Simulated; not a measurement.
# Lattice dynamics of YS (Fm-3m)

Task: relax YS (Fm-3m), then find its harmonic phonons.

Main program and level: unnamed code; DFT PBEsol, scalar-relativistic, plane waves, norm-conserving pseudopotentials.

## 1. The starting structure

Symmetry: Fm-3m, No. 225, cubic system. Conventional cell: a = 5.487 Å, b = 5.487 Å, c = 5.487 Å, α = 90.00°, β = 90.00°, γ = 90.00°. Y has 6 S at 2.74 Å nearest. Nearest to S lie 6 Y at 2.74 Å. Farther neighbours and most contacts between anions are not listed.

As a file:

```
Y S
1.0
     0.00000    2.74365    2.74365
     2.74365    0.00000    2.74365
     2.74365    2.74365    0.00000
Y S
1 1
Direct
  0.50000 0.50000 0.50000
  0.00000 0.00000 0.00000
```

## 2. Bringing the structure to rest

Harmonic phonons are second derivatives at a point where the forces vanish, and they are wanted at zero stress, so atoms and cell are relaxed first.

Contents of input.yaml:

```yaml
crystal:
  lattice:
    - [0.0, 2.74365, 2.74365]
    - [2.74365, 0.0, 2.74365]
    - [2.74365, 2.74365, 0.0]
  atoms:
    - { symbol: "Y", position: [0.5, 0.5, 0.5] }
    - { symbol: S, position: [0.0, 0.0, 0.0] }
kpoints:
  mp_grid: { grid: [14, 14, 14] }
hamiltonian:
  xc: pbesol
  pseudopotentials: { kind: nc }
scf:
  occupations: { method: gaussian, width: 0.1 }
output:
  forces: true
  stress: true
  eigenvalues: true
relax:
  adjacent_minimum: "off"
  f_tol: 0.005
  max_steps: 80
  cell: { stress_tol: 0.05 }
```

Command:

```
$ dft run input.yaml --threads 4 --pin off --max-ram 7168MiB --backend cpu --events-out ev --progress --plain --runs-dir out
```

Numbers of over 12 decimals in the logs are rounded to 6 here.

What it wrote:

```text
Engine: dft, aarch64-unknown-linux-gnu
Pseudopotentials: kind: nc
Pseudopotential: Y, nc, valence charge 11, recommended cutoff 979.609905 eV (normal), Y.nc.paw (PseudoDojo's, or run here from an input of PseudoDojo's: the run reads no file of this project's for it)
Pseudopotential: S, nc, valence charge 6, recommended cutoff 707.496042 eV (normal), S.nc.paw (PseudoDojo's, or run here from an input of PseudoDojo's: the run reads no file of this project's for it)
Functional definition: PBEsol
  exchange = pbesol_x
  correlation = pbesol_c
Crystal: 2 atoms, lattice volume = 41.306 Å³
Basis set: ecut = 979.609905 eV, 2891 PW (Γ), exchange–correlation on 80×80×80 points (8 copies of the dense FFT grid, shifted against one another)
Bands: 13, of which v1, the nominal top of the filled ones, is band 9 counted from 1 (8 counted from 0)
Symmetry: 48 space group operations
Space group: Fm-3m (ITA 225), of the structure as read, at distance tolerance 3.5e-5 Å
k-points: 104 of 2744
Non-local potential: Y, projectors of the file, l = 0: 2, l = 1: 2, l = 2: 2
Non-local potential: S, projectors of the file, l = 0: 2, l = 1: 2, l = 2: 2
Initial density: superposition of atomic densities (chi_scale 0.1, normalization cell, long waves kept (reshape's long-wave potential 0.00 eV rms))
Initial wavefunctions: pseudopotential atomic-orbital guess
Functional: x = pbesol(κ = 0.804, μ = 0.123457), c = pbesol(β = 0.046)
SCF iter   1: F=—  HF=-1413.881958 eV  |F-HF|=—  |Δ(HF+E_count)|=         —  Δρ=2.47e-2  dr2=2.87e-1  ethr=3.10e-3  ⟨swp⟩=6.0  Hψ=8990  notcnv=0
preconditioner: auto → Kerker (q_TF=auto, 2.353 Å⁻¹)  [metal: Δε(μ)=0.018 eV  Ē_g=9.014 eV  σ=0.100 eV  W_gap=0.10  n_scr=14 (ndim 8)  ℏωp=17.3 eV  f_vac=0.000  D(μ)=1.21/eV (n_scr^D=14)]
SCF iter   2: F=—  HF=-1413.814007 eV  |F-HF|=—  |Δ(HF+E_count)|=   6.80e-2  Δρ=1.24e-2  dr2=6.84e-2  ethr=1.69e-3  ⟨swp⟩=2.5  Hψ=2607  notcnv=0  defer=28
SCF iter   3: F=—  HF=-1413.794937 eV  |F-HF|=—  |Δ(HF+E_count)|=   1.91e-2  Δρ=2.68e-3  dr2=3.83e-3  ethr=4.03e-4  ⟨swp⟩=3.0  Hψ=2470  notcnv=0  defer=31
SCF iter   4: F=—  HF=-1413.794286 eV  |F-HF|=—  |Δ(HF+E_count)|=   6.51e-4  Δρ=4.78e-4  dr2=6.57e-5  ethr=2.26e-5  ⟨swp⟩=2.5  Hψ=2201  notcnv=0  defer=31
SCF iter   5: F=—  HF=-1413.794295 eV  |F-HF|=—  |Δ(HF+E_count)|=   9.79e-6  Δρ=1.05e-4  dr2=3.99e-6  ethr=3.86e-7  ⟨swp⟩=2.5  Hψ=2250  notcnv=0  defer=31
SCF iter   6: F=—  HF=-1413.794297 eV  |F-HF|=—  |Δ(HF+E_count)|=   1.46e-6  Δρ=2.02e-5  dr2=1.25e-7  ethr=2.35e-8  ⟨swp⟩=1.5  Hψ=1380  notcnv=0  defer=31
SCF iter   7: F=-1413.794297 eV  HF=-1413.794297 eV  |F-HF|=2.86e-10  |Δ(HF+E_count)|=   3.24e-8  Δρ=2.11e-6  dr2=7.56e-10  ethr=5.88e-10  ⟨swp⟩=8.4  Hψ=7671  notcnv=0
SCF 1 converged in 7 iterations: F = -1413.794297 eV  dr2 = 7.56e-10
relax step   1: F+E_penalty+E_count = -1413.79429685 eV  Δ(F+E_penalty+E_count) = +0.000e0 eV  max|allowed force component| = 3.201e-29 eV/Å  Δτ_max = 0.0000 Å  P = -1.500 GPa  Ω = 41.306 Å³  (7 SCF iters, dr2 threshold 1.00e-7 eV, accepted)
Crystal: 2 atoms, lattice volume = 40.059 Å³
Basis set: ecut = 979.609905 eV, 2741 PW (Γ), exchange–correlation on 80×80×80 points (8 copies of the dense FFT grid, shifted against one another)
Initial density: handed on by an earlier stage of this run
Initial wavefunctions: those handed on with the density
iter 1 solved again at ethr=1.64e-6 eV; its pass at ethr=3.10e-3 eV (dr2=2.79e-4 eV) is discarded
SCF iter   1: F=—  HF=-1413.794125 eV  |F-HF|=—  |Δ(HF+E_count)|=         —  Δρ=6.90e-4  dr2=2.62e-4  ethr=1.64e-6  ⟨swp⟩=2.6  Hψ=11163  notcnv=0
preconditioner: auto → Kerker (q_TF=auto, 2.365 Å⁻¹)  [metal: Δε(μ)=0.016 eV  Ē_g=9.492 eV  σ=0.100 eV  W_gap=0.09  n_scr=14 (ndim 8)  ℏωp=17.6 eV  f_vac=0.000  D(μ)=1.15/eV (n_scr^D=8)]
SCF iter   2: F=—  HF=-1413.794077 eV  |F-HF|=—  |Δ(HF+E_count)|=   4.75e-5  Δρ=4.62e-4  dr2=1.18e-4  ethr=1.54e-6  ⟨swp⟩=1.0  Hψ=1352  notcnv=0
SCF iter   3: F=—  HF=-1413.794045 eV  |F-HF|=—  |Δ(HF+E_count)|=   3.24e-5  Δρ=6.53e-5  dr2=1.72e-6  ethr=6.92e-7  ⟨swp⟩=2.8  Hψ=2183  notcnv=0
SCF iter   4: F=-1413.794045 eV  HF=-1413.794045 eV  |F-HF|=1.11e-8  |Δ(HF+E_count)|=   1.37e-7  Δρ=1.27e-5  dr2=4.76e-8  ethr=1.18e-9  ⟨swp⟩=7.7  Hψ=7937  notcnv=0
SCF 2 converged in 4 iterations: F = -1413.794045 eV  dr2 = 4.76e-8
relax step   2: F+E_penalty+E_count = -1413.79404475 eV  Δ(F+E_penalty+E_count) = +2.521e-4 eV  max|allowed force component| = 8.585e-29 eV/Å  Δτ_max = 0.0000 Å  P = +1.685 GPa  Ω = 40.059 Å³  energy of the carried Pulay correction = +1.335e-4 eV  (4 SCF iters, dr2 threshold 2.00e-7 eV, rejected (line search))
Crystal: 2 atoms, lattice volume = 40.709 Å³
iter 1 solved again at ethr=4.53e-7 eV; its pass at ethr=3.10e-3 eV (dr2=7.70e-5 eV) is discarded
SCF iter   1: F=—  HF=-1413.797286 eV  |F-HF|=—  |Δ(HF+E_count)|=         —  Δρ=3.63e-4  dr2=7.30e-5  ethr=4.53e-7  ⟨swp⟩=2.6  Hψ=11046  notcnv=0
preconditioner: auto → Kerker (q_TF=auto, 2.359 Å⁻¹)  [metal: Δε(μ)=0.017 eV  Ē_g=9.421 eV  σ=0.100 eV  W_gap=0.10  n_scr=14 (ndim 8)  ℏωp=17.5 eV  f_vac=0.000  D(μ)=1.17/eV (n_scr^D=8)]
SCF iter   2: F=—  HF=-1413.797272 eV  |F-HF|=—  |Δ(HF+E_count)|=   1.41e-5  Δρ=2.42e-4  dr2=3.20e-5  ethr=4.29e-7  ⟨swp⟩=1.0  Hψ=1352  notcnv=0
SCF iter   3: F=—  HF=-1413.797264 eV  |F-HF|=—  |Δ(HF+E_count)|=   8.20e-6  Δρ=3.48e-5  dr2=5.26e-7  ethr=1.88e-7  ⟨swp⟩=2.8  Hψ=2183  notcnv=0
SCF iter   4: F=—  HF=-1413.797265 eV  |F-HF|=—  |Δ(HF+E_count)|=   8.10e-7  Δρ=8.90e-6  dr2=2.09e-8  ethr=3.09e-9  ⟨swp⟩=2.6  Hψ=2250  notcnv=0
SCF iter   5: F=—  HF=-1413.797265 eV  |F-HF|=—  |Δ(HF+E_count)|=   5.47e-9  Δρ=1.57e-6  dr2=8.40e-10  ethr=1.23e-10  ⟨swp⟩=2.4  Hψ=2006  notcnv=0
SCF iter   6: F=-1413.797265 eV  HF=-1413.797265 eV  |F-HF|=7.50e-12  |Δ(HF+E_count)|=  3.27e-10  Δρ=2.22e-7  dr2=1.06e-11  ethr=1.00e-12  ⟨swp⟩=5.3  Hψ=7249  notcnv=0
SCF 3 converged in 6 iterations: F = -1413.797265 eV  dr2 = 1.06e-11
relax step   3: F+E_penalty+E_count = -1413.79726466 eV  Δ(F+E_penalty+E_count) = -2.968e-3 eV  max|allowed force component| = 2.432e-29 eV/Å  Δτ_max = 0.0000 Å  P = -0.040 GPa  Ω = 40.709 Å³  energy of the carried Pulay correction = +6.340e-5 eV  (6 SCF iters, accepted)
Initial wavefunctions: pseudopotential atomic-orbital guess (no wavefunctions were taken with the density)
iter 1 solved again at ethr=2.06e-7 eV; its pass at ethr=3.10e-3 eV (dr2=3.50e-5 eV) is discarded
SCF iter   1: F=—  HF=-1413.797209 eV  |F-HF|=—  |Δ(HF+E_count)|=         —  Δρ=1.29e-5  dr2=2.84e-9  ethr=2.06e-7  ⟨swp⟩=4.0  Hψ=13956  notcnv=0
eigensolver tolerance schedule: the retry pair's looser diagonalisation over-reported the residual by 12325.51 of it (diagonalisation noise at 4.53 of the residual, at the tolerance the schedule requests for it); recorded, not acted on — ethr = c·dr2/N_el stays at c = 1.0e-1
preconditioner: auto → Kerker (q_TF=auto, 2.359 Å⁻¹)  [metal: Δε(μ)=0.017 eV  Ē_g=9.417 eV  σ=0.100 eV  W_gap=0.09  n_scr=14 (ndim 8)  ℏωp=17.5 eV  f_vac=0.000  D(μ)=1.17/eV (n_scr^D=8)]
SCF iter   2: F=—  HF=-1413.797208 eV  |F-HF|=—  |Δ(HF+E_count)|=   8.01e-7  Δρ=6.79e-6  dr2=8.31e-10  ethr=1.67e-11  ⟨swp⟩=3.3  Hψ=3093  notcnv=0
SCF iter   3: F=—  HF=-1413.797208 eV  |F-HF|=—  |Δ(HF+E_count)|=   6.46e-9  Δρ=6.75e-7  dr2=2.08e-11  ethr=1.00e-12  ⟨swp⟩=7.1  Hψ=8929  notcnv=0
SCF iter   4: F=-1413.797208 eV  HF=-1413.797208 eV  |F-HF|=1.36e-12  |Δ(HF+E_count)|=  6.34e-11  Δρ=1.31e-7  dr2=3.88e-12  ethr=1.00e-12  ⟨swp⟩=6.0  Hψ=5727  notcnv=0
SCF 4 converged in 4 iterations: F = -1413.797208 eV  dr2 = 3.88e-12
relax step   4: F+E_penalty+E_count = -1413.79720826 eV  Δ(F+E_penalty+E_count) = +5.640e-5 eV  max|allowed force component| = 2.505e-29 eV/Å  Δτ_max = 0.0000 Å  P = -0.045 GPa  Ω = 40.709 Å³  stress off target by 4.46e-2 GPa  SCF on the basis re-selected at this cell (its energy is not comparable with the rows above)  (4 SCF iters)
basis re-selected at this cell: Δ(F+E_penalty+E_count) = +5.640e-5 eV, ΔP = -0.004 GPa vs the last step (what re-selecting the basis moved, of the pressure what is left beyond the Pulay correction that the steps carried, after the strain that the cell walked since its last selection, with what the two solves' SCF thresholds leave and, on support functions, any second-order correction that the steps lacked; it is no m [...]
SCF converged after 4 iterations
Free energy (F): -1413.797208 eV
Harris-Foulkes:  -1413.797208 eV  (|F-HF|=1.36e-12)
Internal energy: -1413.791363 eV  (E = F + TS)
E sigma→0 (E₀):  -1413.794285 eV
Entropy (-TS):   -0.005846 eV (-2.923 meV/atom)
Fermi energy:    12.671247 eV
--- Per-component energies (eV) ---
  E_band       = -71.521016
  E_kinetic    = 423.749338
  E_local      = -728.085268  (includes V_loc(G=0)·N_el)
  E_nonlocal   = 156.095658
  E_hartree    = 177.224463
  E_xc         = -304.054349
  E_vxc        = -277.729666  (∫ρ·V_xc dr)
  E_ewald      = -1138.721205
  E_smearing   = -0.005846  (= −TS)
  E_closure    = -0.000000  (closes the sum)
  Σ components = -1413.797208   (vs F -1413.797208, Δ=0.00e0)
--- Forces (eV/Å), atoms counted from 1 ---
  atom   1  Y      0.00000000    -0.00000000    -0.00000000
  atom   2  S     -0.00000000     0.00000000     0.00000000
  max |Σ_I F_I| component: 4.88e-29 eV/Å
--- Stress (GPa, compression-positive) ---
       -0.044561      -0.000000      -0.000000
       -0.000000      -0.044561      -0.000000
       -0.000000      -0.000000      -0.044561
  P = ⅓ Tr σ = -0.0446 GPa (-0.446 kbar)
--- Band table (eV; the first three rows and the last of 104) ---
  k-point 0: bands = [... 5 lower, 9.2960, 9.2960, 9.2960, 12.4675, 12.4675, 12.4675, 13.3250, 13.3250]
  k-point 1: bands = [... 5 lower, 8.9825, 9.1324, 9.1324, 12.5410, 12.5775, 12.5775, 13.5757, 13.5757]
  k-point 2: bands = [... 5 lower, 8.2671, 8.7512, 8.7512, 12.6718, 12.8710, 12.8710, 14.2477, 14.2477]
  k-point 103: bands = [... 5 lower, 7.2480, 7.3563, 7.5794, 12.8816, 14.1908, 15.4751, 16.2242, 16.6154]
--- Relaxed structure (3 steps of the walk, 2 accepted, 1 SCFs on fresh bases) ---
  F+E_penalty+E_count = -1413.79720826 eV   max|allowed force component| = 2.505e-29 eV/Å   (the final SCF, on the basis selected at the relaxed cell)
  cell:  # Å, volume = 40.7093 Å³
    - [0, 2.730369, 2.730369]
    - [2.730369, 0, 2.730369]
    - [2.730369, 2.730369, 0]
  atoms:
    - { symbol: Y, position: [0.5, 0.5, 0.5] }
    - { symbol: S, position: [0, 0, 0] }
```

Run time: 12 s. Hardware: 4 threads of Arm Neoverse V1, shared host; peak memory 0.47 GiB.

This run has no spin polarisation although its electron count is odd.

Step by step:

```tsv
step	energy less that of the first step (eV)	largest force component (eV/Å)	pressure (GPa)	volume (Å³)
1	0.0000	0.0000	-1.50	41.31
2	0.0003	0.0000	1.69	40.06
3	-0.0030	0.0000	-0.04	40.71
4*	-0.0029	0.0000	-0.04	40.71
```

Relaxation steps marked * repeat the geometry before them on a plane-wave basis chosen anew for their cell, so energy and pressure can jump there. Relaxation step 2 was tried and not accepted.

Forces are held to the 48 operations that the run works with; a distortion that breaks them can't arise in this run.

```tsv
conventional cell, symmetrised	before	after	change
a (Å)	5.487	5.461	-0.5 %
b (Å)	5.487	5.461	-0.5 %
c (Å)	5.487	5.461	-0.5 %
volume (Å³/atom)	20.65	20.35	-1.4 %
```

The relaxed structure:

```xyz
2
Lattice="0.0000 2.7304 2.7304 2.7304 0.0000 2.7304 2.7304 2.7304 0.0000" Properties=species:S:1:pos:R:3 pbc="T T T"
Y     2.7304    2.7304    2.7304
S     0.0000    0.0000    0.0000
```

This step gave:

- pressure: -0.04456 GPa
- volume per atom: 20.35 Å³
- gap on the k-mesh: 0 eV

In this step the volume went from 20.65 to 20.35 Å³/atom.

## 3. Tight relaxation

Phonons need a cell at rest on their own settings, so the relaxation is repeated with tight tolerances on forces and stress on the k mesh and occupations of the first response run.

Contents of input.yaml:

```yaml
crystal:
  lattice:
    - [0.0, 2.730368548, 2.730368548]
    - [2.730368548, 0.0, 2.730368548]
    - [2.730368548, 2.730368548, 0.0]
  atoms:
    - { symbol: "Y", position: [0.5, 0.5, 0.5] }
    - { symbol: S, position: [0.0, 0.0, 0.0] }
kpoints:
  mp_grid: { grid: [16, 16, 16] }
hamiltonian:
  xc: pbesol
  pseudopotentials: { kind: nc }
scf:
  occupations: { method: methfessel_paxton, width: 0.2 }
output:
  forces: true
  stress: true
  eigenvalues: true
  write_density: true
  write_potential: true
  elf: true
  volumetric_format: npy
relax:
  adjacent_minimum: "off"
  f_tol: 0.001
  max_steps: 60
  cell: { stress_tol: 0.01 }
```

What it wrote:

```text
[...]
Crystal: 2 atoms, lattice volume = 40.709 Å³
Basis set: ecut = 979.609905 eV, 2741 PW (Γ), exchange–correlation on 80×80×80 points (8 copies of the dense FFT grid, shifted against one another)
Bands: 13, of which v1, the nominal top of the filled ones, is band 9 counted from 1 (8 counted from 0)
Symmetry: 48 space group operations
[...]
k-points: 145 of 4096
[...]
k-point 144: bands = [... 5 lower, 7.1982, 7.4640, 7.4640, 13.5425, 13.5425, 15.5299, 16.1980, 16.6303, ... 4 higher]
--- Relaxed structure (3 steps of the walk, 3 accepted, 1 SCFs on fresh bases) ---
[...]
cell:  # Å, volume = 40.6789 Å³
    - [0, 2.729687, 2.729687]
    - [2.729687, 0.0, 2.729687]
    - [2.729687, 2.729687, 0]
  atoms:
    - { symbol: Y, position: [0.5, 0.5, 0.5] }
    - { symbol: S, position: [0, 0, 0] }
[key lines of the parts left out:]
SCF converged after 6 iterations
Free energy (F): -1413.797646 eV
Fermi energy:    12.691719 eV
P = ⅓ Tr σ = -0.0003 GPa (-0.003 kbar)
```

It took 19 s on 4 threads; peak memory 0.55 GiB.

Little changed from the start: no atom moved by 0.005 Å and no cell edge by 0.1 %.

Numbers from this step:

| Item | Value |
| --- | --- |
| pressure | -3.42e-4 GPa |
| volume per atom | 20.34 Å³ |

Valence density in the ac plane of the conventional cell at fractional y = 0.000, with atoms of Y and S within 0.2 Å of it. It is the smooth field of the valence electrons, not physical close to the nuclei.

Ten even steps from '_' (0.1 e/Å³) to '@' (2.9 e/Å³), each cell a mean:
```
..--::____==@@**@@##..__..--::
--::..____..++%%**::______::--
....__________....__________..
______________________________
--..________..::::..______..::
@@##::____..------::..__..++@@
::@@==__..::--__..--..__::%%**
**@@--____::--..::--..__..##%%
%%==..____..::----::______--##
..__________......__________..
______________________________
::..________..--::..______..::
----..____::##@@@@==____..::--
__--::____==@@::**%%..__..--..
```
Columns run along a (5.5 Å), rows up along c (5.5 Å), edges of the conventional cell, whose origin can differ from the input's. Atoms in or near the plane, at fractional coordinates: Y at (0.50, 0.00), Y at (0.00, 0.50), S at (0.00, 0.00), S at (0.50, 0.50).

ELF in the ac plane of the conventional cell at fractional y = 0.000, with atoms of Y and S within 0.2 Å of it. It is the smooth field of the valence electrons, not physical close to the nuclei.

Ten even steps from '0' (0.08) to '9' (0.83), each cell a mean:
```
279517947932893
999404899612799
875200232101477
111012343320011
641037999861035
895159967982289
187169502882494
497169714982496
983059999971169
310036787641012
432101111100233
997301465301689
699515989822897
069518814942881
```
Columns run along a (5.5 Å), rows up along c (5.5 Å), edges of the conventional cell, whose origin can differ from the input's. Atoms in or near the plane, at fractional coordinates: Y at (0.50, 0.00), Y at (0.00, 0.50), S at (0.00, 0.00), S at (0.50, 0.50).

Electrostatic potential energy in the ac plane of the conventional cell at fractional y = 0.000, with atoms of Y and S within 0.2 Å of it. With pseudopotentials it is smooth inside the atoms' cores, unlike the true potential.

Values in eV, 14 rows by 15 columns, each cell a mean:
```
 -88  -42   -2    9    5  -16  -77 -122 -106  -38   -1    8    6  -20  -72
 -23   -6    7   11    8   -1  -23  -46  -35   -9    5   11   10    1  -17
   6    9   12   13   11    8    3   -1    1    6   10   13   13   10    7
   6    8   11   13   13   12   10    8    9   11   13   13   12   10    7
 -11   -3    5   11   12   11    5    0    2    9   12   12    8    1   -8
 -81  -41   -6    7   10    3  -22  -49  -37   -6    9    9    2  -22  -68
-130  -88  -18    5    8   -6  -58 -109  -86  -24    5    8   -4  -51 -123
-122  -73  -14    5    9   -3  -45  -89  -69  -18    6    8   -2  -41 -109
 -45  -21   -1    9   11    7   -7  -23  -16    2   10   10    5  -10  -36
  -1    3    8   12   13   12    9    6    7   11   13   12   10    6    1
   8   10   12   13   13   11    8    6    7   10   12   13   13   11    9
   0    6   11   12   10    5   -4  -11   -8    2    8   12   12    8    2
 -49  -20    4   10    7   -7  -44  -82  -65  -20    2   10    8   -7  -38
-108  -54   -4    8    4  -20  -93 -131 -120  -47   -3    8    4  -27  -89
```
Columns run along a (5.5 Å; values clipped at the 3rd and 97th percentile), rows up along c (5.5 Å), edges of the conventional cell, whose origin can differ from the input's. Atoms in or near the plane, at fractional coordinates: Y at (0.50, 0.00), Y at (0.00, 0.50), S at (0.00, 0.00), S at (0.50, 0.50).

The forces vanish by symmetry and the pressure is 0.000 GPa, within the tolerances set. The cell now holds 20.34 Å³/atom.

(Continued in part 2 of 2.)

[Logs are printed without paths, hosts, clocks, repeated set-up lines and the standing remarks that a program may print on its own settings, such as how far it seeks lower states.]

[Hosts, paths, dates, database ids (printed as entryN), source tags and the programs' standing remarks are cut or masked in the printed files.]
